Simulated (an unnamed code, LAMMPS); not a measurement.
# A vacancy of Y at several sites of amorphous 64SiO2-25Y2O3-11Al2O3 (mol %) (164 atoms), part 2 of 3

At which site of amorphous 64SiO2-25Y2O3-11Al2O3 (mol %) (164 atoms) does a vacancy of Y cost least, and what about the site decides it?

unnamed code; Kohn-Sham DFT, LDA, PAW (set soft_1), plane waves.

The cell: 28 Si, 22 Y, 10 Al and 104 O. The quench rate of 1000 K/ps is orders of magnitude faster than experiment. The starting topology of bonds comes from the classical model. Sampling is at Γ alone, for a cell whose shortest periodic width is 13 Å.

So far. Step 2 (Single point at the start): The r.m.s. force at the start is 0.69 eV/Å. Step 3 (Relaxation): The relaxation converged after 23 steps, 7.16 eV below its start, with a largest force component of 0.049 eV/Å.

### Step 4. Single point at the relaxed geometry

One more single point at the end of the walk gives the fuller output and checks the residual forces.

input.yaml reads:

```yaml
crystal:
  lattice:
    - [13.03386, 0.0, 0.0]
    - [0.0, 13.03386, 0.0]
    - [0.0, 0.0, 13.03386]
  atoms:
    - { symbol: Si, position: [0.73954, 0.1847, 0.82976] }
    - { symbol: Si, position: [0.96734, 0.31297, 0.12604] }
    - { symbol: Si, position: [0.42497, 0.02666, 0.99766] }
    - { symbol: Si, position: [0.9493, 0.0703, 0.79439] }
    - { symbol: Si, position: [0.62405, 0.2523, 0.65001] }
    - { symbol: Si, position: [0.14003, 0.45799, 0.90705] }
    [... 152 atom lines left out ...]
    - { symbol: O, position: [0.83827, 0.12873, 0.77195] }
    - { symbol: O, position: [0.80658, 0.02579, 0.31214] }
    - { symbol: O, position: [0.99166, 0.06063, 0.48843] }
    - { symbol: O, position: [0.25226, 0.59726, 0.62479] }
    - { symbol: O, position: [0.58703, 0.94349, 0.72617] }
    - { symbol: O, position: [0.85287, 0.59906, 0.36955] }
kpoints:
  mp_grid: { grid: [1, 1, 1] }
hamiltonian:
  xc: lda
  pseudopotentials: { kind: paw, paw: { folder: soft_1 }, xc_functional: pbe }
scf:
  occupations: { method: fermi_dirac, width: 0.05 }
output:
  forces: true
  stress: true
  populations: intrinsic
  dos:
    method: { smearing: { sigma: 0.08 } }
    de: 0.1
    projected: { site_lists: { Al: [Al], O: [O], Si: [Si], "Y": ["Y"] } }
  eigenvalues: true
  write_density: true
  write_potential: true
  volumetric_format: npy
```

On the command line:

```
$ dft run input.yaml --threads 4 --pin off --max-ram 15872MiB --backend cpu --events-out ev --progress --plain --runs-dir out
```

The log of the run:

```text
[...]
Crystal: 164 atoms, lattice volume = 2214.212 Å³
Basis set: ecut = 420 eV, 43387 PW (Γ)
Bands: 668, of which v1, the nominal top of the filled ones, is band 504 counted from 1 (503 counted from 0)
Symmetry: 1 space group operations
[...]
k-points: 1
[...]
SCF iter   1: F=—  HF=-162643.910305 eV  |F-HF|=—  |Δ(HF+E_count)|=         —  Δρ=8.04e-2  dr2=2.50e2  ethr=3.10e-3  ⟨swp⟩=6.0  Hψ=2508  notcnv=0  defer=135
[...]
SCF iter  14: F=-162560.564572 eV  HF=-162560.564572 eV  |F-HF|=3.51e-8  |Δ(HF+E_count)|=   2.21e-8  Δρ=1.92e-6  dr2=5.79e-8  ethr=9.92e-12  ⟨swp⟩=23.0  Hψ=6411  notcnv=0
SCF 1 converged in 14 iterations: F = -162560.564572 eV  dr2 = 5.79e-8
[...]
SCF converged after 14 iterations
Free energy (F): -162560.564572 eV
[...]
Internal energy: -162560.564572 eV  (E = F + TS)
E sigma→0 (E₀):  -162560.564572 eV
Fermi energy:    6.890317 eV
[...]
--- Forces (eV/Å), atoms counted from 1 ---
  atom   1  Si     0.03607943     0.01284162    -0.00642243
  atom   2  Si    -0.00066302    -0.00918769    -0.00375839
  atom   3  Si    -0.01114984    -0.01151576    -0.00024856
  atom   4  Si     0.03190927     0.02005474    -0.02108792
  atom   5  Si     0.00260904     0.00615114     0.00989952
  atom   6  Si    -0.01709710     0.00225102     0.02846213
  atom   7  Si     0.00080253     0.00271902    -0.01027034
  atom   8  Si     0.01383622    -0.01779994    -0.01747269
  atom   9  Si    -0.00338298    -0.00535808     0.00575968
  atom  10  Si     0.01668337    -0.01427900     0.00889601
  atom  11  Si    -0.00458908    -0.01396803    -0.00533681
  atom  12  Si    -0.00680604    -0.01615339     0.00935147
  atom  13  Si     0.00316234     0.01020845    -0.00348810
  atom  14  Si    -0.01233392     0.00417617     0.00405997
[...]
atom 163  O     -0.00158384    -0.00656904    -0.00438175
  atom 164  O     -0.00468990    -0.01221542     0.00298145
  max |Σ_I F_I| component: 1.76e-4 eV/Å
--- Stress (GPa, compression-positive) ---
       -5.060558       0.183612       1.138885
        0.183612      -4.398662       1.379919
        1.138885       1.379919      -5.446050
  P = ⅓ Tr σ = -4.9684 GPa (-49.684 kbar)
--- Band table (eV) ---
[...]
--- intrinsic populations: 164 sites ---
  site symbol       q [e]
     0     Si      2.3602
     1     Si      2.4091
     2     Si      2.3495
[...]
163      O      6.8151
  spilling = 0.000000 (of n_electrons = 1008.000000)
```

It took 1.8 min on 4 threads of Arm Neoverse V1, shared host; peak memory 3.6 GiB; 7 min of CPU time.

Numbers from this run:

* free energy: -162560.5646 eV
* free energy per atom: -991.2230 eV/atom
* SCF cycles: 14
* pressure: -4.968 GPa
* r.m.s. force component: 0.01055 eV/Å
* longest force: 0.06167 eV/Å
* Fermi energy: 6.89 eV
* gap (highest filled to lowest empty level): 3.745 eV

Intrinsic-atomic-orbital charges by element and coordination:

```csv
element,coordination,atoms,mean charge (e),spread,least,most
Al,all,10,1.25,0.0369,1.20,1.32
O,all,104,-0.802,0.0436,-0.894,-0.648
O,2,34,-0.830,0.0328,-0.894,-0.777
O,3,60,-0.797,0.0294,-0.878,-0.665
O,4,10,-0.738,0.0634,-0.814,-0.648
Si,all,28,1.58,0.0318,1.52,1.65
Y,all,22,1.22,0.0709,1.03,1.32
Y,5,3,1.27,0.0456,1.21,1.32
Y,6,12,1.22,0.0607,1.13,1.31
Y,7,7,1.18,0.0801,1.03,1.27
```

Density of states as counts of states in windows of 1 eV (from the Fermi level), total and the larger projections:

```csv
from (eV),to (eV),total,O p,Y d,Si p
-14,-12,0.0,0.0,0.0,0.0
-12,-11,4.0,2.5,0.0,0.2
-11,-10,12.2,7.8,0.1,0.8
-10,-9,20.8,14.0,0.2,1.7
-9,-8,28.4,20.3,0.4,3.1
-8,-7,41.7,30.5,1.3,4.5
-7,-6,72.8,55.7,3.2,7.0
-6,-5,94.7,77.9,5.1,4.0
-5,-4,120.4,104.1,7.7,2.1
-4,-3,138.9,125.9,6.3,1.6
-3,-2,85.9,80.5,2.4,0.6
-2,-1,4.2,4.0,0.1,0.0
-1,1,0.0,0.0,0.0,0.0
1,2,2.0,0.1,0.3,0.0
2,3,18.5,1.6,12.7,0.6
3,4,66.6,6.2,43.4,2.8
4,5,79.0,7.8,46.7,5.2
```

The curve was stored every 0.10 eV, coarse against its broadening of 0.08 eV, so these counts are rough.

Between -26 and -14 eV lie 340 more states.

The stored curve holds about 964 of the 1008 electrons; the rest, give or take the few that broadening carries across the Fermi level, lie in deeper levels below its range.

The levels nearest the highest filled one (over half full), pooled over k-points and spins:

```csv
level less the highest filled one (eV),occupation
-0.225,2
-0.201,2
-0.167,2
-0.146,2
-0.111,2
0,2
3.75,0
4.23,0
4.37,0
4.45,0
4.55,0
4.60,0
```

Valence density in the ab plane at fractional z = 0.010, with atoms of Si and Y and Al and O within 0.2 Å of it. It is the smooth field of the valence electrons, not physical close to the nuclei.

Values in e/Å³, 13 rows by 16 columns, each cell a mean:
```
0.2 1.4 2.1 0.3 0.7 1.2 0.3 0.2 0.1 0.0 0.0 0.0 0.2 2.6 1.8 0.1
0.1 1.1 1.7 0.4 0.2 0.1 0.0 0.0 0.0 0.1 0.2 0.1 0.1 0.1 0.1 0.0
0.6 0.4 0.1 0.3 0.6 0.1 0.0 0.1 0.1 0.2 0.2 0.1 0.0 0.1 0.1 0.1
4.2 2.2 0.3 0.5 0.4 0.1 0.2 1.1 0.6 0.1 0.3 0.4 0.1 0.4 0.8 0.5
0.4 0.3 1.2 2.5 0.6 0.2 0.2 0.8 0.4 0.1 1.3 4.6 0.7 1.8 3.2 0.9
0.3 2.3 1.1 0.6 0.5 1.0 0.3 0.2 0.2 0.1 0.3 0.8 0.2 0.4 0.8 0.2
0.3 2.6 1.0 0.1 0.1 0.2 0.1 0.1 0.2 0.1 0.2 0.4 0.1 0.0 0.1 0.0
0.1 0.1 0.2 0.7 0.3 0.1 0.8 0.6 0.1 0.0 0.3 1.7 0.6 0.4 1.3 0.2
0.1 0.1 0.1 0.6 0.3 0.2 2.1 1.5 0.1 0.0 0.1 0.4 0.3 1.2 4.4 0.6
0.0 0.0 0.1 0.1 0.1 0.1 0.3 0.2 0.0 0.0 0.0 0.2 0.4 0.2 0.2 0.1
0.1 0.3 2.7 1.2 0.1 0.4 3.2 1.1 0.0 0.0 0.0 0.1 0.2 0.1 0.0 0.0
1.5 0.6 2.6 1.2 0.1 0.3 2.5 0.9 0.1 0.0 0.0 0.0 0.0 0.0 0.1 0.6
2.0 0.5 0.1 0.1 0.2 0.5 0.3 0.3 0.1 0.0 0.0 0.0 0.2 2.0 1.5 0.9
```
Columns run along a (13.0 Å), rows up along b (13.0 Å). Atoms in or near the plane, at fractional coordinates: Si at (0.42, 0.03), Si at (0.76, 0.33), Y at (0.89, 0.65), Al at (0.60, 0.73), O at (0.04, 0.73), O at (0.16, 0.15), O at (0.89, 0.35), O at (0.70, 0.64), O at (0.86, 0.99), O at (0.41, 0.15), O at (0.10, 0.53).

Electrostatic potential energy in the ab plane at fractional z = 0.010, with atoms of Si and Y and Al and O within 0.2 Å of it. With pseudopotentials it is smooth inside the atoms' cores, unlike the true potential.

Ten even steps from '0' (-34 eV) to '9' (12 eV), each cell a mean:
```
7888678888854653358999999999994003888
9984004656888888889999999999998778999
9996325545799999999999999999988899999
9999998777899999999999999999999999999
9999999998899999999987778999999999999
6337999988899999999866766899999999999
2004987778899999866758975799998755688
7558862114789998745875656436986100048
9999840002689999989998885001784000027
9998863125787899999999998546987311258
9952267778976888889999988899998877789
9940058999999988889999998899999999999
9997788999999988889999999888999999999
9999988888999998899999999634899998999
9999988767899974479999999854467732489
9999998878999951159999999731314400169
9999999999999886799999999731314765789
9999999999998877889999999875457899999
9999999999998876789999999999899999999
9999832489999721389999999999999999999
6678600179999600179999999999999999987
0037865799999853478999999999999999862
0016899999998621126899999999999888840
2257899999987612216899999999996114874
```
Columns run along a (13.0 Å; values clipped at the 3rd and 97th percentile), rows up along b (13.0 Å). Atoms in or near the plane, at fractional coordinates: Si at (0.42, 0.03), Si at (0.76, 0.33), Y at (0.89, 0.65), Al at (0.60, 0.73), O at (0.04, 0.73), O at (0.16, 0.15), O at (0.89, 0.35), O at (0.70, 0.64), O at (0.86, 0.99), O at (0.41, 0.15), O at (0.10, 0.53).

The highest filled and lowest empty levels differ by 3.75 eV (at Γ alone); a local or semilocal functional tends to put such gaps too low. In a disordered cell it changes from sample to sample, and tail or defect levels can set it. Mean intrinsic-atomic-orbital charges: Al +1.25, O -0.80, Si +1.58, Y +1.22 e. The largest share in the top eV of filled states is O p (95 % of the projected weight), and in the lowest eV of empty states Y d (67 % of the projected weight).

[end of part 2 of 3]

[Logs are printed without paths, hosts, clocks, repeated set-up lines and the standing remarks that a program may print on its own settings, such as how far it seeks lower states.]

[Hosts, paths, dates, database ids (printed as entryN), source tags and the programs' standing remarks are cut or masked in the printed files.]
